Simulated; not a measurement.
Entries from a set of simulations; values are calculated unless marked as measured.

## The Ta2CF2 MXene bilayer (AA) between two gates

The cell holds 10 atoms: 4 F, 4 Ta and 2 C. Cell: a = 3.187 Å, b = 3.187 Å, c = 53.804 Å, α = 90.0°, β = 90.0°, γ = 120.0°. Regions: layer 1: Ta2CF2 MXene, 5 atoms (2 F, 2 Ta and 1 C); layer 2: Ta2CF2 MXene, 5 atoms (2 F, 2 Ta and 1 C). Vacuum lies along c.

```xyz
10
Lattice="3.1865 0.0000 0.0000 -1.5933 2.7596 0.0000 0.0000 0.0000 53.8041" Properties=species:S:1:pos:R:3
F     0.0000    1.8398   20.8500
Ta    1.5933    0.9199   22.2560
C     0.0000    0.0000   23.3473
Ta    0.0000    1.8398   24.4392
F     1.5933    0.9199   25.8293
F     0.0000    1.8398   27.9747
Ta    1.5933    0.9199   29.3648
C     0.0000    0.0000   30.4567
Ta    0.0000    1.8398   31.5481
F     1.5933    0.9199   32.9541
```

- method: plane-wave DFT, PBE-D3(BJ), built-in PAW (and 1 further level or step)
- program: unnamed code
- settings of one run: cutoff 420 eV, 24×24×1 k-mesh, Fermi-Dirac occupations, smearing width 0.02585 eV, 2 layers, stack Ta2CF2 MXene bilayer (AA), gates two, opposite, displacement field 0, distance from the layer to a gate 6 Å
- cost: 8 runs, 4.2 min in all on 4 threads of AMD EPYC 9R45, shared host (the runs of this entry)
- notes: The program’s warnings: xc potential rough in thin density. The main runs have no spin polarisation; a magnetic state could lie lower and would change these results. Spin-orbit coupling is left out, which matters for the bands of elements this heavy. The MXene’s terminations sit over the metal atoms of its far layer; the site over carbon or nitrogen, which some compounds prefer, was not run.
- gap with uncharged gates: none
- electrostatic distance between the gates: 11.8 Å
- geometric distance between the gates: 24.1 Å
- gap at 4.34 V/nm: none

The stack has no gap, with or without a field of 4.3 V/nm. The layers screen the field: the voltage is that of a vacuum gap 12.3 Å narrower than the real distance.

[Logs are printed without paths, hosts, clocks, repeated set-up lines and the standing remarks that a program may print on its own settings, such as how far it seeks lower states.]

[Hosts, paths, dates, database ids (printed as entryN), source tags and the programs' standing remarks are cut or masked in the printed files.]

[Maps of the electrostatic potential energy from the program leave out the sawtooth potential of an applied field or a dipole correction, so their vacuum need not be flat; planar profiles and work functions include it.]
